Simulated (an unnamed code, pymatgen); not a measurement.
# NiAg2S2: how the pattern answers Ni on site 2 exchanged with Ag on site 1

Space group Immm (no. 71), a = 3.2398 Å, b = 6.6942 Å, c = 7.9124 Å.

| site | atom | x | y | z |
| --- | --- | --- | --- | --- |
| 4j | Ag | 0 | 1/2 | 0.8005 |
| 2a | Ni | 0 | 0 | 0 |
| 4h | S | 1/2 | 0.7703 | 0 |

A made-up structure: cell and coordinates come from a PBE relaxation of a made-up starting structure.

Simulated with pymatgen: kinematic powder X-ray diffraction, neutral independent atoms without anomalous dispersion, Lorentz-polarisation factor of an unpolarised beam without monochromator; isotropic B of 0.51 Å² (Ag), 0.56 Å² (Ni) and 0.79 Å² (S).

Radiation: Cu Kα (mean) X-rays, λ = 1.54184 Å; lines of intensity 0.1 or more. Sites are counted in the order of the table. The series: Ni on site 2 exchanged with Ag on site 1. At x = 0.3 the mixed sites hold 0.85 Ag, 0.15 Ni (multiplicity 4); 0.7 Ni, 0.3 Ag (multiplicity 2), and the other members scale with x.

Line positions don't change along the series; relative intensities do.

```csv
2θ (°),hkl,x = 0,0.05,0.15,0.3
17.35,011,0.2,0.4,1.4,3.6
22.47,002,3.8,3.1,1.9,0.7
26.63,020,60.6,60.4,59.9,59.2
29.80,101,8.4,8.8,9.6,10.7
30.66,110,47.0,44.2,38.9,31.7
35.12,022,36.4,34.6,31.1,26.1
36.62,013,66.5,66.4,66.4,66.3
38.34,112,100.0,100.0,100.0,100.0
40.39,121,58.4,59.2,60.6,62.9
42.07,031,0.6,0.4,0.2,<0.1
44.28,103,18.6,17.6,15.8,13.3
45.88,004,9.6,9.7,9.9,10.3
49.61,130,7.4,6.9,5.9,4.5
52.43,123,2.3,2.0,1.4,0.7
53.81,033,15.3,15.3,15.3,15.3
53.83,024,1.6,1.6,1.8,2.0
54.86,040,16.6,16.6,16.4,16.2
55.10,132,40.2,40.1,40.1,40.1
56.84,200,15.4,15.4,15.2,15.1
59.90,211,<0.1,<0.1,<0.1,0.2
60.02,042,0.8,0.7,0.5,0.3
60.08,015,4.9,4.5,4.0,3.1
61.90,202,0.6,0.5,0.3,0.2
63.68,141,2.2,2.3,2.5,2.8
63.84,220,9.0,8.9,8.9,8.8
65.66,105,8.0,8.0,7.9,7.8
68.59,222,8.3,7.9,7.0,5.9
69.54,213,16.6,16.6,16.6,16.5
```

Among lines that reach an intensity of 2 and stay in both lists, at x = 0.3 011 rises most in proportion (0.2 to 3.6) and 002 falls most (3.8 to 0.7). Each list is scaled to its own strongest line, so a change of that line moves all others; ratios of lines are what counts.

The contrast between Ni and Ag is 19 electrons for X-rays and 4.38 fm for neutrons (10.3 and 5.922 fm).

Q: Read x from I(011) = 2.74, I(002) = 1.05.

The ratio I(011)/I(002) runs 0.045 at 0, 0.142 at 0.05, 0.699 at 0.15, 5.085 at 0.3. The sample's 2.610 interpolates to 0.250 on a logarithmic scale of the ratio; the value used was 0.25.

The same ends with neutrons of λ = 1 Å (isotropic B of 0.66 Å² (Ag), 0.74 Å² (Ni) and 0.68 Å² (S)), 2θ from 0° to 45°, the lines of either list (24 at most); a dash means under 0.1:

| 2θ (°) | hkl | x = 0 | 0.3 |
| --- | --- | --- | --- |
| 11.23 | 011 | 35.9 | 21.6 |
| 14.52 | 002 | 8.3 | 3.4 |
| 17.18 | 020 | 39.3 | 40.4 |
| 19.20 | 101 | 15.6 | 12.7 |
| 19.75 | 110 | 1.1 | 5.3 |
| 22.57 | 022 | 3.7 | 8.6 |
| 23.51 | 013 | 64.1 | 64.3 |
| 24.60 | 112 | 100.0 | 100.0 |
| 25.88 | 121 | 93.8 | 87.7 |
| 26.93 | 031 | 2.2 | 0.9 |
| 28.30 | 103 | 2.7 | 5.9 |
| 29.28 | 004 | 18.2 | 17.0 |
| 31.58 | 130 | - | 0.4 |
| 33.30 | 123 | 5.5 | 2.1 |
| 34.14 | 033 | 22.1 | 22.1 |
| 34.15 | 024 | 4.8 | 3.9 |
| 34.77 | 040 | 24.6 | 25.3 |
| 34.91 | 132 | 64.0 | 64.3 |
| 35.57 | 114 | 4.6 | 2.5 |
| 35.96 | 200 | 24.2 | 24.9 |
| 37.79 | 211 | 6.0 | 3.6 |
| 37.86 | 042 | 1.8 | 0.6 |
| 37.89 | 015 | - | 0.7 |
| 38.97 | 202 | 2.1 | 0.9 |

Measured cost of this study's runs, whether or not they are used above (NiAg2S2), all on 4 threads of Arm Neoverse V2, shared host:

| program | run | level | atoms | k-mesh | cutoff | runs | wall time |
| --- | --- | --- | --- | --- | --- | --- | --- |
| pymatgen | X-ray powder pattern | – | – | – | – | 4 | 1.1 s each |
| pymatgen | neutron powder pattern | – | – | – | – | 2 | 1.1 to 1.2 s each |
| unnamed code | cell relaxation | PBE, spin-polarised | 5 | 9×9×9 | 420 eV | 1 | 1.7 min |

[Logs are printed without paths, hosts, clocks, repeated set-up lines and the standing remarks that a program may print on its own settings, such as how far it seeks lower states.]

[A formula made up here can match a known compound.]
